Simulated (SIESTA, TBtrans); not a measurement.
**Transport through 2 layers of CaO(001) between Nb(100) leads (relaxed at zero bias, lead layers held), first of a series**

Aim: the trend of the conductance over a series that starts from 2 layers of CaO(001) between Nb(100) leads (relaxed at zero bias, lead layers held). The current runs along the third cell vector; the first and last atoms are layers of the leads.

Main program and level: SIESTA 5.4.2 and TBtrans 5.4.2; PBE, numerical atomic orbitals (DZP), PseudoDojo norm-conserving files converted to PSML; Green functions with half-infinite leads, in the first sound run; inputs show where later runs differ.

## (1) Starting point

The cell holds 16 atoms: 12 Nb, 2 O and 2 Ca. Cell: a = 3.320 Å, b = 3.320 Å, c = 25.100 Å, α = 90.0°, β = 90.0°, γ = 90.0°. Regions: left electrode layer, 4 atoms (4 Nb); scattering region, 8 atoms (4 Nb, 2 O and 2 Ca); right electrode layer, 4 atoms (4 Nb). The structure's axis is c.

## (2) Relaxing the channel

Contact distances set the coupling to the leads, so they are relaxed before any transport step; the lead layers are held so that they stay copies of the electrode cell.

RELAX.fdf

```
SystemLabel RELAX
NumberOfAtoms 16
NumberOfSpecies 3
%block ChemicalSpeciesLabel
  1 41 Nb
  2 8 O
  3 20 Ca
%endblock ChemicalSpeciesLabel
LatticeConstant 1.0 Ang
%block LatticeVectors
  3.320000 0.000000 0.000000
  0.000000 3.320000 0.000000
  0.000000 0.000000 25.100000
%endblock LatticeVectors
AtomicCoordinatesFormat Ang
%block AtomicCoordinatesAndAtomicSpecies
  0.000000 0.000000 0.830000 1
  1.660000 1.660000 2.490000 1
  0.000000 0.000000 4.150000 1
  1.660000 1.660000 5.810000 1
  0.000000 0.000000 7.470000 1
  1.660000 1.660000 9.130000 1
  1.660000 1.660000 11.330000 2
  0.000000 0.000000 11.330000 3
  0.000000 0.000000 13.770000 2
  1.660000 1.660000 13.770000 3
  0.000000 0.000000 15.970000 1
  1.660000 1.660000 17.630000 1
  0.000000 0.000000 19.290000 1
  1.660000 1.660000 20.950000 1
  0.000000 0.000000 22.610000 1
  1.660000 1.660000 24.270000 1
%endblock AtomicCoordinatesAndAtomicSpecies
XC.Functional GGA
XC.Authors PBE
PAO.BasisSize DZP
PAO.EnergyShift 0.01 Ry
PAO.SplitNorm 0.15
Mesh.Cutoff 200 Ry
ElectronicTemperature 1200 K
Spin non-polarized
MaxSCFIterations 100
SCF.MustConverge false
SCF.DM.Tolerance 0.001
SCF.H.Tolerance 0.01 eV
SCF.Mixer.Method Pulay
SCF.Mixer.Weight 0.1
SCF.Mixer.History 8
WriteMullikenPop 1
%block kgrid.MonkhorstPack
  4 0 0 0.0
  0 4 0 0.0
  0 0 1 0.0
%endblock kgrid.MonkhorstPack
Diag.ParallelOverK true
MD.TypeOfRun Broyden
MD.Steps 14
MD.MaxForceTol 0.1 eV/Ang
MD.MaxDispl 0.15 Ang
Geometry.Must.Converge false
WriteForces true
WriteMDXmol true
%block Geometry.Constraints
  atom [1 -- 4]
  atom [13 -- 16]
%endblock Geometry.Constraints
```

Run with:

```bash
OMP_NUM_THREADS=1 mpirun -n 4 siesta RELAX.fdf > rlx0.out
```

The log of the run:

```text
[set-up: chosen lines alone; mixer, timer, moment and ruler lines and repeats of a warning are left out throughout]
                           *  WELCOME TO SIESTA  *
reinit: Reading from file RELAX.fdf
reinit: System Label: RELAX
Semicore shell(s) with  8 electrons included in the valence for Nb
Semicore shell(s) with  8 electrons included in the valence for Ca
%block PAO.Basis                 # Define Basis set
# WARNING: This information might be incomplete!
Nb                    5                    # Species label, number of l-shells
 n=4   0   1                         # n, l, Nzeta
   3.051
   1.000
 n=5   0   2                         # n, l, Nzeta
   7.969      5.996
   1.000      1.000
 n=4   1   1                         # n, l, Nzeta
   3.497
   1.000
 n=5   1   1                         # n, l, Nzeta
   7.969
   1.000
 n=4   2   2                         # n, l, Nzeta
   6.142      4.248
   1.000      1.000
O                     2                    # Species label, number of l-shells
 n=2   0   2                         # n, l, Nzeta
   3.532      2.299
   1.000      1.000
 n=2   1   2 P   1                   # n, l, Nzeta, Polarization, NzetaPol
   4.300      2.782
   1.000      1.000
Ca                    4                    # Species label, number of l-shells
 n=3   0   1                         # n, l, Nzeta
   3.189
   1.000
 n=4   0   2                         # n, l, Nzeta
   8.412      6.393
   1.000      1.000
 n=3   1   1                         # n, l, Nzeta
   3.626
   1.000
 n=4   1   1                         # n, l, Nzeta
   8.412
   1.000
%endblock PAO.Basis
siesta: System type = bulk
initatomlists: Number of atoms, orbitals, and projectors:     16   272   278
redata: Spin configuration                          = none
redata: Mesh Cutoff                                 =   200.0000 Ry
redata: Max. number of SCF Iter                     =      100
Total number of electrons:   188.000000
siesta: k-grid: Number of k-points = 11
  [ 1 -- 4 ]
  [ 13 -- 16 ]
                        Begin Broyden opt. move =      0
Attempting to read DM from file... Failed...
InitMesh: MESH = 30 x 30 x 216 = 194400
InitMesh: Mesh cutoff (required, used) =   200.000   204.674 Ry
[...]
iscf     Eharris(eV)        E_KS(eV)     FreeEng(eV)     dDmax    Ef(eV) dHmax(eV)
   scf:    1   -23173.927971   -23299.750037   -23300.150745  1.409007 -2.996416 29.758582
   scf:    2   -16011.809145   -21008.449172   -21009.014314  2.220523 -2.539881326.614413
   scf:    3   -23810.908495   -23279.851252   -23280.432228  1.616717 -3.245703 46.983737
   scf:    4   -23310.993046   -23297.250025   -23297.828521  0.161975 -3.278096 38.555037
   scf:    5   -23298.642841   -23327.536141   -23328.057049  0.519715 -3.574732 14.836696
   scf:    6   -23283.004668   -23322.922978   -23323.634488  0.270607 -3.936902 18.379114
   scf:    7   -23271.013774   -23322.728715   -23323.329706  0.371294 -3.893863 20.418324
   scf:    8   -23334.196672   -23328.953739   -23329.602645  0.053695 -3.935020 14.609218
   scf:    9   -23337.257482   -23334.072201   -23334.760973  0.077824 -3.969330  9.577808
   scf:   10   -23336.521674   -23336.076344   -23336.792515  0.070970 -3.993965  1.203465
   scf:   11   -23336.118868   -23336.115572   -23336.835070  0.010166 -4.007478  0.414576
   scf:   12   -23336.108024   -23336.115939   -23336.836345  0.008543 -4.006704  0.260449
[... 92 or more further cycles, with the geometry moves between them ...]
   scf:    1   -23313.182192   -23328.882689   -23329.577267  0.113621 -4.127345 17.684843
   scf:    2    72652.520376     8443.472504     8443.229742  2.937295 -8.056963**********
   scf:    3   -25045.388251   -23317.237500   -23317.781748  2.934580 -4.148975 26.505892
   scf:    4   -23341.912332   -23332.852882   -23333.457269  0.104115 -4.133425 12.994831
   scf:    5   -23335.318075   -23334.311544   -23334.925407  0.023384 -4.132714 10.221403
   scf:    6   -23337.403198   -23336.501187   -23337.140094  0.040197 -4.132437  2.522771
   scf:    7   -23336.712164   -23336.636578   -23337.281204  0.010115 -4.133145  1.044837
   scf:    8   -23336.660439   -23336.649978   -23337.295878  0.002842 -4.134047  0.718983
   scf:    9   -23336.663912   -23336.659125   -23337.306609  0.003100 -4.135352  0.301292
   scf:   10   -23336.648018   -23336.657540   -23337.307266  0.003560 -4.137865  0.267094
   scf:   11   -23336.661078   -23336.660269   -23337.308983  0.001892 -4.137090  0.020285
   scf:   12   -23336.660033   -23336.660157   -23337.309002  0.000290 -4.137285  0.006020
SCF Convergence by DM+H criterion
max |DM_out - DM_in|         :     0.0002896584
max |H_out - H_in|      (eV) :     0.0060198249
SCF cycle converged after 12 iterations
[...]
siesta: E_KS(eV) =           -23336.6602
[...]
Max    0.038109    constrained
[...]
outcoor: Relaxed atomic coordinates (Ang):
[...]
siesta: Final energy (eV):
siesta:  Band Struct. =   -4982.177667
siesta:       Kinetic =    7234.140293
siesta:       Hartree =    3963.008172
siesta:         Edftu =       0.000000
siesta:       Eso     =       0.000000
siesta:    Ext. field =       0.000000
siesta:         Exch. =   -4549.516348
siesta:         Corr. =    -339.519187
siesta:     Bulk bias =       0.000000
siesta:   Exch.-corr. =   -4889.035535
siesta:  Ion-electron =  -16286.659380
siesta:       Ion-ion =  -13358.113707
siesta:       Ekinion =       0.000000
siesta: D3 dispersion =       0.000000
siesta:         Total =  -23336.660157
siesta:         Fermi =      -4.137285
siesta: Atomic forces (eV/Ang):
siesta:      1   -0.000000   -0.000000   -0.041690
siesta:      2    0.000000   -0.000000    0.167382
siesta:      3    0.000000   -0.000000   -0.416643
siesta:      4   -0.000000    0.000000   -0.024825
siesta:      5    0.000000   -0.000000   -0.037835
siesta:      6    0.000000    0.000000    0.018517
siesta:      7   -0.000000   -0.000001   -0.001816
siesta:      8   -0.000000    0.000000    0.013049
siesta:      9    0.000001    0.000001   -0.000733
siesta:     10    0.000000   -0.000000   -0.010846
siesta:     11   -0.000000    0.000000   -0.019346
siesta:     12   -0.000000    0.000000    0.038109
siesta:     13   -0.000000   -0.000000    0.024742
siesta:     14   -0.000000    0.000000    0.416473
siesta:     15    0.000000    0.000000   -0.167157
siesta:     16   -0.000000    0.000000    0.042552
siesta: ----------------------------------------
siesta:    Tot    0.000001    0.000000   -0.000067
[...]
WARNING: BASIS_ENTHALPY and BASIS_HARRIS_ENTHALPY files are deprecated. They will be removed in future releases.
[...]
Mulliken Atomic Populations:
Atom #   charge [q] valence [e]  Species
     1    -0.000871   13.000871  Nb
     2     0.006038   12.993962  Nb
     3    -0.006569   13.006569  Nb
     4    -0.007387   13.007387  Nb
     5    -0.020496   13.020496  Nb
     6    -0.136555   13.136555  Nb
     7    -0.901638    6.901638  O
     8     1.067617    8.932383  Ca
     9    -0.901660    6.901660  O
    10     1.067621    8.932379  Ca
    11    -0.136796   13.136796  Nb
    12    -0.020467   13.020467  Nb
    13    -0.007287   13.007287  Nb
    14    -0.006559   13.006559  Nb
    15     0.005945   12.994055  Nb
    16    -0.000935   13.000935  Nb
--------------------
 Total     0.000000
[...]
Job completed
Job completed
```

Wall time 2.3 min (4 MPI ranks of Arm Neoverse V1, shared host); peak memory 0.96 GiB.

Relaxation path:

```csv
step,energy less that of the first step (eV)
1,0.0000
2,-0.2449
3,-0.4536
4,-0.5055
5,-0.5181
6,-0.5413
```

The atoms that moved most (Å):

```csv
atom,dx,dy,dz,length
Nb6,0.000,0.000,-0.195,0.195
Nb11,0.000,0.000,0.195,0.195
Ca10,0.000,0.000,0.081,0.081
Ca8,0.000,0.000,-0.081,0.081
O7,0.000,0.000,-0.025,0.025
O9,0.000,0.000,0.025,0.025
Nb5,0.000,0.000,0.017,0.017
Nb12,0.000,0.000,-0.017,0.017
```

The relaxed structure:

```xyz
16
Lattice="3.3200 0.0000 0.0000 0.0000 3.3200 0.0000 0.0000 0.0000 25.1000" Properties=species:S:1:pos:R:3 pbc="T T T"
Nb    0.0000    0.0000    0.8300
Nb    1.6600    1.6600    2.4900
Nb    0.0000    0.0000    4.1500
Nb    1.6600    1.6600    5.8100
Nb    0.0000    0.0000    7.4872
Nb    1.6600    1.6600    8.9354
O     1.6600    1.6600   11.3048
Ca    0.0000    0.0000   11.2490
O     0.0000    0.0000   13.7951
Ca    1.6600    1.6600   13.8511
Nb    0.0000    0.0000   16.1646
Nb    1.6600    1.6600   17.6129
Nb    0.0000    0.0000   19.2900
Nb    1.6600    1.6600   20.9500
Nb    0.0000    0.0000   22.6100
Nb    1.6600    1.6600   24.2700
```

Numbers from this step:

```yaml
free_energy: -23337.3090 eV
fermi_energy: -4.137 eV
orbitals: 272
largest_force_component_on_a_free_atom: 0.03811 eV/Å
geometry_steps: 7
```

The path lists 6 of the run's 7 geometries; the energy of the last one is missing from the table. From the first geometry to the last the energy changes by -0.537 eV.

## (3) Bulk run of the lead

This step: PBE, numerical atomic orbitals (DZP), PseudoDojo norm-conserving files converted to PSML; periodic bulk run (SIESTA 5.4.2).

System of this step: principal layer of the lead. The cell holds 4 atoms: 4 Nb. Its edges and angles: a = 3.320 Å, b = 3.320 Å, c = 6.640 Å, α = 90.0°, β = 90.0°, γ = 90.0°. The structure's axis is c.

The half-infinite leads enter through self-energies, which come from the Hamiltonian of one bulk principal layer. This run also gives the lead's Fermi level, to which the junction is matched.

ELEC.fdf

```
SystemLabel ELEC
NumberOfAtoms 4
NumberOfSpecies 3
%block ChemicalSpeciesLabel
  1 41 Nb
  2 8 O
  3 20 Ca
%endblock ChemicalSpeciesLabel
LatticeConstant 1.0 Ang
%block LatticeVectors
  3.320000 0.000000 0.000000
  0.000000 3.320000 0.000000
  0.000000 0.000000 6.640000
%endblock LatticeVectors
AtomicCoordinatesFormat Ang
%block AtomicCoordinatesAndAtomicSpecies
  0.000000 0.000000 0.830000 1
  1.660000 1.660000 2.490000 1
  0.000000 0.000000 4.150000 1
  1.660000 1.660000 5.810000 1
%endblock AtomicCoordinatesAndAtomicSpecies
XC.Functional GGA
XC.Authors PBE
PAO.BasisSize DZP
PAO.EnergyShift 0.01 Ry
PAO.SplitNorm 0.15
Mesh.Cutoff 300 Ry
ElectronicTemperature 300 K
Spin non-polarized
MaxSCFIterations 200
SCF.MustConverge true
SCF.DM.Tolerance 0.0001
SCF.H.Tolerance 0.001 eV
SCF.Mixer.Method Pulay
SCF.Mixer.Weight 0.05
SCF.Mixer.History 10
WriteMullikenPop 1
%block kgrid.MonkhorstPack
  8 0 0 0.0
  0 8 0 0.0
  0 0 14 0.0
%endblock kgrid.MonkhorstPack
Diag.ParallelOverK true
TS.HS.Save true
TS.DE.Save true
```

Run with:

```bash
OMP_NUM_THREADS=1 mpirun -n 4 siesta ELEC.fdf > s0.lead.out
```

The log of the run:

```text
[set-up: chosen lines alone; mixer, timer, moment and ruler lines and repeats of a warning are left out throughout]
                           *  WELCOME TO SIESTA  *
reinit: Reading from file ELEC.fdf
reinit: System Label: ELEC
Semicore shell(s) with  8 electrons included in the valence for Nb
Semicore shell(s) with  8 electrons included in the valence for Ca
%block PAO.Basis                 # Define Basis set
# WARNING: This information might be incomplete!
Nb                    5                    # Species label, number of l-shells
 n=4   0   1                         # n, l, Nzeta
   3.051
   1.000
 n=5   0   2                         # n, l, Nzeta
   7.969      5.996
   1.000      1.000
 n=4   1   1                         # n, l, Nzeta
   3.497
   1.000
 n=5   1   1                         # n, l, Nzeta
   7.969
   1.000
 n=4   2   2                         # n, l, Nzeta
   6.142      4.248
   1.000      1.000
O                     2                    # Species label, number of l-shells
 n=2   0   2                         # n, l, Nzeta
   3.532      2.299
   1.000      1.000
 n=2   1   2 P   1                   # n, l, Nzeta, Polarization, NzetaPol
   4.300      2.782
   1.000      1.000
Ca                    4                    # Species label, number of l-shells
 n=3   0   1                         # n, l, Nzeta
   3.189
   1.000
 n=4   0   2                         # n, l, Nzeta
   8.412      6.393
   1.000      1.000
 n=3   1   1                         # n, l, Nzeta
   3.626
   1.000
 n=4   1   1                         # n, l, Nzeta
   8.412
   1.000
%endblock PAO.Basis
siesta: System type = bulk
initatomlists: Number of atoms, orbitals, and projectors:      4    76    72
redata: Spin configuration                          = none
redata: Mesh Cutoff                                 =   300.0000 Ry
redata: Max. number of SCF Iter                     =      200
Total number of electrons:    52.000000
siesta: k-grid: Number of k-points = 488
Attempting to read DM from file... Failed...
InitMesh: MESH = 36 x 36 x 72 = 93312
InitMesh: Mesh cutoff (required, used) =   300.000   324.961 Ry
[...]
iscf     Eharris(eV)        E_KS(eV)     FreeEng(eV)     dDmax    Ef(eV) dHmax(eV)
   scf:    1    -6754.070639    -6773.081475    -6773.093481  0.526254 -3.114716  5.686285
   scf:    2    -6774.182425    -6773.636657    -6773.648415  0.037986 -3.201738  5.223705
   scf:    3    -6778.350774    -6776.643032    -6776.654713  0.345090 -4.168446  0.108841
   scf:    4    -6776.640636    -6776.643887    -6776.656097  0.016405 -4.121318  0.179171
   scf:    5    -6776.647323    -6776.646011    -6776.658096  0.006923 -4.192911  0.007949
   scf:    6    -6776.646003    -6776.646008    -6776.658097  0.000390 -4.187787  0.004258
   scf:    7    -6776.646025    -6776.646017    -6776.658099  0.000296 -4.189107  0.000331
mix: Pulay -- inversion failed, > SVD [rank/size] 3 / 6
   scf:    8    -6776.646017    -6776.646017    -6776.658099  0.000004 -4.189087  0.000284
SCF Convergence by DM+H criterion
max |DM_out - DM_in|         :     0.0000039908
max |H_out - H_in|      (eV) :     0.0002842321
SCF cycle converged after 8 iterations
[...]
siesta: E_KS(eV) =            -6776.6460
[...]
Max    0.000000    constrained
[...]
siesta: Final energy (eV):
siesta:  Band Struct. =   -1416.635031
siesta:       Kinetic =    1967.028169
siesta:       Hartree =     814.526539
siesta:         Edftu =       0.000000
siesta:       Eso     =       0.000000
siesta:    Ext. field =       0.000000
siesta:         Exch. =   -1319.480680
siesta:         Corr. =     -99.450600
siesta:     Bulk bias =       0.000000
siesta:   Exch.-corr. =   -1418.931280
siesta:  Ion-electron =   -3940.577686
siesta:       Ion-ion =   -4198.691760
siesta:       Ekinion =       0.000000
siesta: D3 dispersion =       0.000000
siesta:         Total =   -6776.646017
siesta:         Fermi =      -4.189087
[...]
WARNING: BASIS_ENTHALPY and BASIS_HARRIS_ENTHALPY files are deprecated. They will be removed in future releases.
[...]
Mulliken Atomic Populations:
Atom #   charge [q] valence [e]  Species
     1     0.000000   13.000000  Nb
     2    -0.000000   13.000000  Nb
     3     0.000000   13.000000  Nb
     4    -0.000000   13.000000  Nb
--------------------
 Total     0.000000
[...]
Job completed
Job completed
```

The job ended after 14 s (4 MPI ranks; peak memory 0.77 GiB).

Numbers from this step:

* free energy: -6776.6581 eV
* Fermi energy: -4.189 eV
* orbitals: 76
* largest coupling past the next principal layer: 0 eV

SIESTA lists orbital radii in bohr. The longest on the lead's atoms, 7.97 bohr, is 4.22 Å, so two such orbitals overlap up to 8.43 Å; the nearest atoms of layers two apart are 8.63 Å apart. The projectors of the pseudopotentials let the Hamiltonian reach a little farther than the overlap.

A principal layer may touch only the next one. The stored Hamiltonian has no element past the next layer.

(Part 1 of 3 ends here.)

[Logs are printed without paths, hosts, clocks, repeated set-up lines and the standing remarks that a program may print on its own settings, such as how far it seeks lower states.]

[Hosts, paths, dates, database ids (printed as entryN), source tags and the programs' standing remarks are cut or masked in the printed files.]

[The hand estimate by Mott's formula is printed only where it lies within 25 % of the full integral.]
